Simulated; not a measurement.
**Simulated STM of Rh(100)-(2x1) missing row**

Aim: Tersoff-Hamann images and vacuum spectra of Rh(100)-(2x1) missing row.

Method: plane-wave DFT, r2SCAN, built-in PAW, in the first sound run; inputs show where later runs differ.

### 1. Starting point

The cell holds 7 atoms: 7 Rh. Its edges and angles: a = 5.374 Å, b = 2.687 Å, c = 22.700 Å, α = 90.0°, β = 90.0°, γ = 90.0°. Vacuum lies along c.

### 2. Relaxing the slab

The structure is relaxed first, because levels and dipoles at a surface follow the positions of the outer atoms.

input.yaml reads:

```yaml
crystal:
  lattice:
    - [5.374011537, 0.0, 0.0]
    - [0.0, 2.6870057685, 0.0]
    - [0.0, 0.0, 22.7]
  atoms:
    - { symbol: Rh, position: [0.25, 0.5, 0.3744493392] }
    - { symbol: Rh, position: [0.75, 0.5, 0.3744493392] }
    - { symbol: Rh, position: [0.0, 0.0, 0.4581497797] }
    - { symbol: Rh, position: [0.5, 0.0, 0.4581497797] }
    - { symbol: Rh, position: [0.25, 0.5, 0.5418502203] }
    - { symbol: Rh, position: [0.75, 0.5, 0.5418502203] }
    - { symbol: Rh, position: [0.0, 0.0, 0.6255506608] }
kpoints:
  mp_grid: { grid: [5, 10, 1] }
hamiltonian:
  xc: r2scan
scf:
  occupations: { method: fermi_dirac, width: 0.1 }
  convergence: { dr2_threshold: 1.0e-08 }
efield:
  axis: 3
  dipole_correction: true
  ramp_position: 0.97
  ramp_width: 0.06
relax:
  f_tol: 0.015
  max_steps: 90
  constraints: [{ sites: [0, 1, 2, 3] }]
output:
  write_potential: true
  write_density: true
  volumetric_format: npy
```

Run with:

```sh
$ dft run input.yaml --threads 4 --pin off --max-ram 6144MiB --backend cpu --events-out ev --progress --plain --runs-dir out
```

Numbers of over 12 decimals in the logs are rounded to 6 here.

What it wrote:

```text
Engine: dft, aarch64-unknown-linux-gnu
Pseudopotentials: kind: paw
Pseudopotential: Rh, paw, valence charge 17, recommended cutoff 500 eV (meta_gga), Rh.paw
Functional definition: r2SCAN
  parameter k0 = 0.174
  parameter k1 = 0.065
  parameter a1 = 4.9479
  exchange = r2scan_x(k0 = k0, k1 = k1, a1 = a1)
  correlation = r2scan_c
Crystal: 7 atoms, lattice volume = 327.788 Å³
Basis set: ecut = 500 eV, 8245 PW (Γ), exchange–correlation on 160×80×720 points (64 copies of the dense FFT grid, shifted against one another)
Bands: 72, of which v1, the nominal top of the filled ones, is band 60 counted from 1 (59 counted from 0)
Symmetry: 4 space group operations
Space group: Pmm2 (ITA 25), of the structure as read, at distance tolerance 6.9e-5 Å
k-points: 18 of 50
Non-local potential: Rh, projectors of the file, l = 0: 3, l = 1: 2, l = 2: 2, l = 3: 1
PAW form: soft (Blöchl's): semilocal exchange-correlation on the pseudo side does not see the compensation charge
PAW frozen core: Rh, regenerated for the run's functional (the file was generated under x = pbe(κ = 0.804, μ = 0.219515), c = pbe(β = 0.066725))
PAW one-centre angular grid: Rh, 590 points (default); XC on 160 Gauss nodes
Initial density: superposition of atomic densities (neutral atoms: chi_scale 0, normalization atom), corrected by the library's trained network
Initial wavefunctions: pseudopotential atomic-orbital guess
Functional: x = r2scan, c = r2scan; τ floored in thin density (d = 2e-4 eV/Å³)
SCF iter   1: F=—  HF=-44901.652068 eV  |F-HF|=—  |Δ(HF+E_count)|=         —  Δρ=1.08e-2  dr2=1.33e0  dr2_τ=6.74e-2  ethr=1.77e-3  p=0.052 e·Å  D=2.87e-2 V/Å  ΔV_dip=-0.65 eV  dr2_dipole=3.35e-1  V_vac-E_F(+/−)=4.39/5.04 eV  ⟨swp⟩=8.7  Hψ=5594  notcnv=0  defer=10
efield: sawtooth ramp at fractional position 0.9700 (set: `efield.ramp_position`, or a place that a band, a saddle search or an elastic batch's reference lends), width 0.0600; the density the first Hamiltonian is built on has a dipole p = 0.052 e·Å; the dipole correction subtracts the counter field D = 2.87e-2 V/Å, which shifts the + side's vacuum level by -0.65 eV against the − side's; the planar-averaged density in the ramp window peaks in size at 2.3e-5 e/Å³
preconditioner: auto → LDOS  [metal: Δε(μ)=0.005 eV  Ē_g=5.302 eV  σ=0.100 eV  W_gap=0.01  n_scr=46 (ndim 8)  ℏωp=16.3 eV  f_vac=0.625  D(μ)=12.21/eV (n_scr^D=88)  β→1.0]
SCF iter   2: F=—  HF=-44901.705213 eV  |F-HF|=—  |Δ(HF+E_count)|=   5.31e-2  Δρ=3.19e-3  dr2=2.33e-2  dr2_τ=1.12e-2  ethr=1.12e-3  p=0.047 e·Å  D=2.59e-2 V/Å  ΔV_dip=-0.59 eV  dr2_dipole=6.49e-4  V_vac-E_F(+/−)=4.48/5.07 eV  ⟨swp⟩=2.6  Hψ=1607  notcnv=0  defer=24
SCF iter   3: F=—  HF=-44901.711223 eV  |F-HF|=—  |Δ(HF+E_count)|=   6.01e-3  Δρ=1.60e-3  dr2=9.72e-3  dr2_τ=4.68e-4  ethr=1.95e-5  p=0.047 e·Å  D=2.58e-2 V/Å  ΔV_dip=-0.59 eV  dr2_dipole=7.73e-4  V_vac-E_F(+/−)=4.47/5.05 eV  ⟨swp⟩=3.0  Hψ=2993  notcnv=0  defer=24
SCF iter   4: F=—  HF=-44901.710690 eV  |F-HF|=—  |Δ(HF+E_count)|=   5.33e-4  Δρ=5.62e-4  dr2=1.60e-3  dr2_τ=6.14e-5  ethr=8.17e-6  p=0.047 e·Å  D=2.58e-2 V/Å  ΔV_dip=-0.59 eV  dr2_dipole=2.36e-4  V_vac-E_F(+/−)=4.47/5.05 eV  ⟨swp⟩=2.0  Hψ=1914  notcnv=0  defer=24
SCF iter   5: F=—  HF=-44901.710748 eV  |F-HF|=—  |Δ(HF+E_count)|=   5.78e-5  Δρ=1.96e-4  dr2=2.37e-4  dr2_τ=1.14e-5  ethr=1.34e-6  p=0.047 e·Å  D=2.59e-2 V/Å  ΔV_dip=-0.59 eV  dr2_dipole=2.66e-6  V_vac-E_F(+/−)=4.46/5.05 eV  ⟨swp⟩=2.0  Hψ=1890  notcnv=0  defer=24
SCF iter   6: F=—  HF=-44901.710764 eV  |F-HF|=—  |Δ(HF+E_count)|=   1.62e-5  Δρ=6.39e-5  dr2=2.41e-5  dr2_τ=4.64e-7  ethr=1.99e-7  p=0.047 e·Å  D=2.58e-2 V/Å  ΔV_dip=-0.59 eV  dr2_dipole=6.83e-9  V_vac-E_F(+/−)=4.46/5.05 eV  ⟨swp⟩=2.0  Hψ=1810  notcnv=0  defer=24
SCF iter   7: F=—  HF=-44901.710764 eV  |F-HF|=—  |Δ(HF+E_count)|=   9.84e-8  Δρ=2.70e-5  dr2=3.52e-6  dr2_τ=1.18e-7  ethr=2.03e-8  p=0.047 e·Å  D=2.58e-2 V/Å  ΔV_dip=-0.59 eV  dr2_dipole=7.68e-8  V_vac-E_F(+/−)=4.46/5.05 eV  ⟨swp⟩=2.4  Hψ=1987  notcnv=0  defer=24
SCF iter   8: F=—  HF=-44901.710428 eV  |F-HF|=—  |Δ(HF+E_count)|=   3.36e-4  Δρ=8.64e-6  dr2=5.79e-7  dr2_τ=1.66e-8  ethr=2.96e-9  p=0.047 e·Å  D=2.58e-2 V/Å  ΔV_dip=-0.59 eV  dr2_dipole=4.81e-9  V_vac-E_F(+/−)=4.46/5.05 eV  ⟨swp⟩=2.0  Hψ=1866  notcnv=0  defer=24
SCF iter   9: F=—  HF=-44901.710428 eV  |F-HF|=—  |Δ(HF+E_count)|=   7.96e-8  Δρ=4.04e-6  dr2=7.21e-8  dr2_τ=3.12e-9  ethr=4.86e-10  p=0.047 e·Å  D=2.58e-2 V/Å  ΔV_dip=-0.59 eV  dr2_dipole=2.40e-9  V_vac-E_F(+/−)=4.46/5.05 eV  ⟨swp⟩=2.1  Hψ=1869  notcnv=0  defer=24
SCF iter  10: F=—  HF=-44901.710428 eV  |F-HF|=—  |Δ(HF+E_count)|=   1.17e-7  Δρ=1.59e-6  dr2=1.45e-8  dr2_τ=4.76e-10  ethr=8.40e-12  p=0.047 e·Å  D=2.58e-2 V/Å  ΔV_dip=-0.59 eV  dr2_dipole=4.90e-10  V_vac-E_F(+/−)=4.46/5.05 eV  ⟨swp⟩=10.1  Hψ=9532  notcnv=0
SCF iter  11: F=-44901.710428 eV  HF=-44901.710428 eV  |F-HF|=2.98e-9  |Δ(HF+E_count)|=   3.02e-8  Δρ=4.29e-7  dr2=1.73e-9  dr2_τ=6.00e-11  ethr=8.40e-12  p=0.047 e·Å  D=2.58e-2 V/Å  ΔV_dip=-0.59 eV  dr2_dipole=2.77e-11  V_vac-E_F(+/−)=4.46/5.05 eV  ⟨swp⟩=9.1  Hψ=8443  notcnv=0
SCF 1 converged in 11 iterations: F = -44901.710428 eV  dr2 = 1.73e-9
  greatest PAW one-centre occupation: 1.000 electrons in one spin orbital (limit 2), on the Rh atom at site 6 (counted from 0), in its partial waves of l = 1
relax step   1: F+E_penalty+E_count = -44901.71042832 eV  Δ(F+E_penalty+E_count) = +0.000e0 eV  max|allowed force component| = 1.491e0 eV/Å  Δτ_max = 0.0000 Å  (11 SCF iters, accepted)
Initial density: handed on by an earlier stage of this run
Initial wavefunctions: those handed on with the density
SCF iter   1: F=—  HF=-44901.549808 eV  |F-HF|=—  |Δ(HF+E_count)|=         —  Δρ=2.62e-2  dr2=1.21e1  dr2_τ=6.12e0  ethr=3.10e-3  p=0.047 e·Å  D=2.58e-2 V/Å  ΔV_dip=-0.59 eV  dr2_dipole=3.55e0  V_vac-E_F(+/−)=4.38/4.96 eV  ⟨swp⟩=4.6  Hψ=3473  notcnv=0  defer=7
efield: sawtooth ramp at fractional position 0.9700 (set: `efield.ramp_position`, or a place that a band, a saddle search or an elastic batch's reference lends), width 0.0600; the density the first Hamiltonian is built on has a dipole p = 0.047 e·Å; the dipole correction subtracts the counter field D = 2.58e-2 V/Å, which shifts the + side's vacuum level by -0.59 eV against the − side's; the planar-averaged density in the ramp window peaks in size at 3.0e-5 e/Å³
preconditioner: auto → LDOS  [metal: Δε(μ)=0.015 eV  Ē_g=5.450 eV  σ=0.100 eV  W_gap=0.04  n_scr=46 (ndim 8)  ℏωp=16.3 eV  f_vac=0.631  D(μ)=13.18/eV (n_scr^D=108)  β→1.0]
[...]
SCF iter   3: F=—  HF=-44901.888328 eV  |F-HF|=—  |Δ(HF+E_count)|=   4.88e-4  Δρ=3.41e-4  dr2=4.89e-4  dr2_τ=4.64e-5  ethr=2.57e-6  p=0.043 e·Å  D=2.35e-2 V/Å  ΔV_dip=-0.53 eV  dr2_dipole=1.16e-4  V_vac-E_F(+/−)=4.55/5.08 eV  ⟨swp⟩=2.0  Hψ=1910  notcnv=0  defer=25
SCF iter   4: F=—  HF=-44901.888382 eV  |F-HF|=—  |Δ(HF+E_count)|=   5.30e-5  Δρ=1.65e-4  dr2=1.41e-4  dr2_τ=4.07e-6  ethr=4.11e-7  p=0.042 e·Å  D=2.33e-2 V/Å  ΔV_dip=-0.53 eV  dr2_dipole=1.43e-5  V_vac-E_F(+/−)=4.55/5.08 eV  ⟨swp⟩=2.1  Hψ=1827  notcnv=0  defer=25
SCF iter   5: F=—  HF=-44901.888366 eV  |F-HF|=—  |Δ(HF+E_count)|=   1.57e-5  Δρ=6.49e-5  dr2=3.08e-5  dr2_τ=8.69e-7  ethr=1.18e-7  p=0.042 e·Å  D=2.31e-2 V/Å  ΔV_dip=-0.53 eV  dr2_dipole=4.55e-6  V_vac-E_F(+/−)=4.55/5.08 eV  ⟨swp⟩=2.1  Hψ=1843  notcnv=0  defer=25
SCF iter   6: F=—  HF=-44901.888354 eV  |F-HF|=—  |Δ(HF+E_count)|=   1.16e-5  Δρ=1.98e-5  dr2=2.42e-6  dr2_τ=1.16e-7  ethr=2.58e-8  p=0.042 e·Å  D=2.30e-2 V/Å  ΔV_dip=-0.52 eV  dr2_dipole=1.11e-7  V_vac-E_F(+/−)=4.56/5.08 eV  ⟨swp⟩=2.0  Hψ=1861  notcnv=0  defer=25
SCF iter   7: F=—  HF=-44901.888025 eV  |F-HF|=—  |Δ(HF+E_count)|=   3.30e-4  Δρ=1.12e-5  dr2=4.48e-7  dr2_τ=2.51e-8  ethr=2.04e-9  p=0.042 e·Å  D=2.29e-2 V/Å  ΔV_dip=-0.52 eV  dr2_dipole=2.05e-8  V_vac-E_F(+/−)=4.56/5.08 eV  ⟨swp⟩=2.3  Hψ=2046  notcnv=0  defer=25
SCF iter   8: F=—  HF=-44901.888025 eV  |F-HF|=—  |Δ(HF+E_count)|=   2.09e-7  Δρ=3.62e-6  dr2=7.02e-8  dr2_τ=2.38e-9  ethr=3.77e-10  p=0.041 e·Å  D=2.29e-2 V/Å  ΔV_dip=-0.52 eV  dr2_dipole=1.24e-10  V_vac-E_F(+/−)=4.56/5.08 eV  ⟨swp⟩=2.3  Hψ=2000  notcnv=0  defer=25
SCF iter   9: F=—  HF=-44901.888025 eV  |F-HF|=—  |Δ(HF+E_count)|=   1.54e-8  Δρ=1.30e-6  dr2=1.16e-8  dr2_τ=5.52e-10  ethr=5.90e-11  p=0.041 e·Å  D=2.29e-2 V/Å  ΔV_dip=-0.52 eV  dr2_dipole=1.63e-10  V_vac-E_F(+/−)=4.56/5.08 eV  ⟨swp⟩=2.0  Hψ=1855  notcnv=0  defer=25
SCF iter  10: F=-44901.888025 eV  HF=-44901.888025 eV  |F-HF|=1.78e-9  |Δ(HF+E_count)|=   3.35e-9  Δρ=3.66e-7  dr2=8.62e-10  dr2_τ=4.01e-11  ethr=8.40e-12  p=0.041 e·Å  D=2.29e-2 V/Å  ΔV_dip=-0.52 eV  dr2_dipole=2.49e-12  V_vac-E_F(+/−)=4.56/5.08 eV  ⟨swp⟩=9.6  Hψ=8640  notcnv=0
SCF 5 converged in 10 iterations: F = -44901.888025 eV  dr2 = 8.62e-10
relax step   5: F+E_penalty+E_count = -44901.88802488 eV  Δ(F+E_penalty+E_count) = -1.126e-3 eV  max|allowed force component| = 2.839e-3 eV/Å  Δτ_max = 0.0122 Å  (10 SCF iters, accepted)
NSCF: frozen V_eff on 18 k-points
the band table was solved once a step of the walk had ended and its energy, with any forces and stress, was formed, with the checks that follow a solve (6755 applications of the Hamiltonian). They found nothing against the state; the energy, forces and stress were not computed again (output.eigenvalues in the input reference)
iter 1 solved again at ethr=1.00e-12 eV; its pass at ethr=3.10e-3 eV (dr2=8.82e-10 eV) is discarded
SCF iter   1: F=—  HF=-44901.888025 eV  |F-HF|=—  |Δ(HF+E_count)|=         —  Δρ=3.66e-7  dr2=8.63e-10  dr2_τ=4.01e-11  ethr=1.00e-12  p=0.041 e·Å  D=2.29e-2 V/Å  ΔV_dip=-0.52 eV  dr2_dipole=2.48e-12  V_vac-E_F(+/−)=4.56/5.08 eV  ⟨swp⟩=2.0  Hψ=4786  notcnv=0
efield: sawtooth ramp at fractional position 0.9700 (kept from the solve that this one continues, or follows in the run), width 0.0600; the density the first Hamiltonian is built on has a dipole p = 0.041 e·Å; the dipole correction subtracts the counter field D = 2.29e-2 V/Å, which shifts the + side's vacuum level by -0.52 eV against the − side's; the planar-averaged density in the ramp window peaks in size at 3.1e-5 e/Å³
preconditioner: auto → LDOS  [metal: Δε(μ)=0.015 eV  Ē_g=5.442 eV  σ=0.100 eV  W_gap=0.04  n_scr=46 (ndim 8)  ℏωp=16.3 eV  f_vac=0.631  D(μ)=12.76/eV (n_scr^D=100)  β→1.0]
SCF iter   2: F=-44901.888025 eV  HF=-44901.888025 eV  |F-HF|=2.98e-10  |Δ(HF+E_count)|=   2.02e-9  Δρ=2.79e-7  dr2=4.33e-10  dr2_τ=1.74e-11  ethr=1.00e-12  p=0.041 e·Å  D=2.29e-2 V/Å  ΔV_dip=-0.52 eV  dr2_dipole=3.60e-12  V_vac-E_F(+/−)=4.56/5.08 eV  ⟨swp⟩=8.6  Hψ=7922  notcnv=0
SCF 6 converged in 2 iterations: F = -44901.888025 eV  dr2 = 4.33e-10
NSCF: frozen V_eff on 18 k-points
the band table was solved once a step of the walk had ended and its energy, with any forces and stress, was formed, with the checks that follow a solve (6153 applications of the Hamiltonian). They found nothing against the state; the energy, forces and stress were not computed again (output.eigenvalues in the input reference)
WARN: The output density's exchange-correlation potential varies sharply where the density is thin. Do not read a vacuum level from v_tot or v_xc, or from such a field of the output density. On a cell that repeats whose density bears no net charge and no dipole along the vacuum's axis use v_es (v_loc + v_h of the components); under efield.dipole_correction with no amplitude use v_es + v_field, which holds any externa [...]
SCF converged after 2 iterations
Free energy (F): -44901.888025 eV
Harris-Foulkes:  -44901.888025 eV  (|F-HF|=2.98e-10)
Internal energy: -44901.474320 eV  (E = F + TS)
E sigma→0 (E₀):  -44901.681173 eV
Entropy (-TS):   -0.413704 eV (-59.101 meV/atom)
Fermi energy:    3.105471 eV
Dipole field:    D = 0.022876 V/Å  (p = 0.041440 e·Å, saw-weighted, corrected)
Work function:   Φ+ = 4.5584 eV   Φ− = 5.0777 eV
Levels:          The Fermi level and band energies are counted from a zero that moves with the ramp; work functions are not
--- Per-component energies (eV) ---
  E_band       = -2939.697558
  E_kinetic    = 4005.139278
  E_local      = -179376.753896  (includes V_loc(G=0)·N_el)
  E_nonlocal   = 2498.416853
  E_hartree    = 86950.107475
  E_xc         = -1508.984580
  E_vxc        = -2186.862165  (∫ρ·V_xc dr)
  E_paw        = -25233.691939  (= ΣΔE_a)
  E_vpaw       = -1929.804707  (= ΣTr[D̂ρ^β])
  E_aug_tail   = 0.004592  (compensation charges beyond the density's cutoff)
  E_vtau       = 148.739986  (kinetic-family band-sum trace: ∫τ·v_τ [+ j·A + Jᵃ·Aᵃ] dr)
  E_efield     = 0.000474  (sawtooth field / dipole correction)
  E_vefield    = 1.205298  (∫n·V_field dr)
  E_ewald      = 67766.877140
  E_core_change = -2.589716  (= ΣΔE_core)
  E_smearing   = -0.413704  (= −TS)
  E_closure    = 0.000000  (closes the sum)
  Σ components = -44901.888025   (vs F -44901.888025, Δ=0.00e0)
--- Forces (eV/Å), atoms counted from 1 ---
  atom   1  Rh    -0.07192410     0.00000000     0.55169181
  atom   2  Rh     0.07192410     0.00000000     0.55169181
  atom   3  Rh     0.00000000     0.00000000    -0.67226450
  atom   4  Rh     0.00000000     0.00000000    -0.42889619
  atom   5  Rh     0.00159717     0.00000000     0.00029488
  atom   6  Rh    -0.00159717     0.00000000     0.00029488
  atom   7  Rh     0.00000000     0.00000000    -0.00282258
  max |Σ_I F_I| component: 9.88e-6 eV/Å
--- Band table (eV; the first three rows and the last of 18) ---
  k-point 0: bands = [... 56 lower, 2.5949, 2.8864, 2.9815, 3.1141, 3.3475, 3.4535, 3.6861, 3.8516, ... 8 higher]
  k-point 1: bands = [... 56 lower, 2.6670, 2.8119, 2.8504, 3.1145, 3.1867, 3.2855, 3.5537, 3.5668, ... 8 higher]
  k-point 2: bands = [... 56 lower, 2.3861, 2.6941, 2.7425, 2.8860, 3.1321, 3.4199, 3.6170, 3.7682, ... 8 higher]
  k-point 17: bands = [... 56 lower, 3.0069, 3.2652, 3.2922, 3.7190, 3.7638, 3.8183, 3.9825, 6.9587, ... 8 higher]
--- Relaxed structure (5 steps of the walk, 5 accepted, 0 SCFs on fresh bases) ---
  F+E_penalty+E_count = -44901.88802488 eV   max|allowed force component| = 2.839e-3 eV/Å
  atoms:
    - { symbol: Rh, position: [0.250000, 0.500000, 0.374449] }
    - { symbol: Rh, position: [0.750000, 0.500000, 0.374449] }
    - { symbol: Rh, position: [0.0, 0.0, 0.458150] }
    - { symbol: Rh, position: [0.500000, 0.0, 0.458150] }
    - { symbol: Rh, position: [0.259259, 0.500000, 0.541517] }
    - { symbol: Rh, position: [0.740741, 0.500000, 0.541517] }
    - { symbol: Rh, position: [0.0, 0.0, 0.615343] }
```

It took 2.2 min on 4 threads of Arm Neoverse V1, shared host; peak memory 1.6 GiB.

Step by step:

```tsv
step	energy less that of the first step (eV)	largest force component (eV/Å)
1	0.0000	1.4912
2	-0.1653	0.3255
3	-0.1759	0.1080
4	-0.1765	0.0804
5	-0.1776	0.0028
```

The run keeps the 4 symmetry operations that it works with, so distortions that break them were not tested.

The atoms that moved most (Å):

```tsv
atom	dx	dy	dz	length
Rh7	0.000	0.000	-0.232	0.232
Rh6	-0.050	0.000	-0.008	0.050
Rh5	0.050	0.000	-0.008	0.050
```

This step gave:

```yaml
energy_at_zero_smearing: -44901.6812 eV
work_function_upper_face: 4.558 eV
work_function_lower_face: 5.078 eV
dipole_along_the_normal: 0.04144 e·Å
step_between_the_vacuum_levels: -0.5193 eV
```

The relaxation took 5 steps and lowered the energy by 0.18 eV; the largest force on the free atoms ends at 0.0028 eV/Å.

The work function of the upper face is 4.56 eV.

[end of part 1 of 3]

[Logs are printed without paths, hosts, clocks, repeated set-up lines and the standing remarks that a program may print on its own settings, such as how far it seeks lower states.]

[Hosts, paths, dates, database ids (printed as entryN), source tags and the programs' standing remarks are cut or masked in the printed files.]
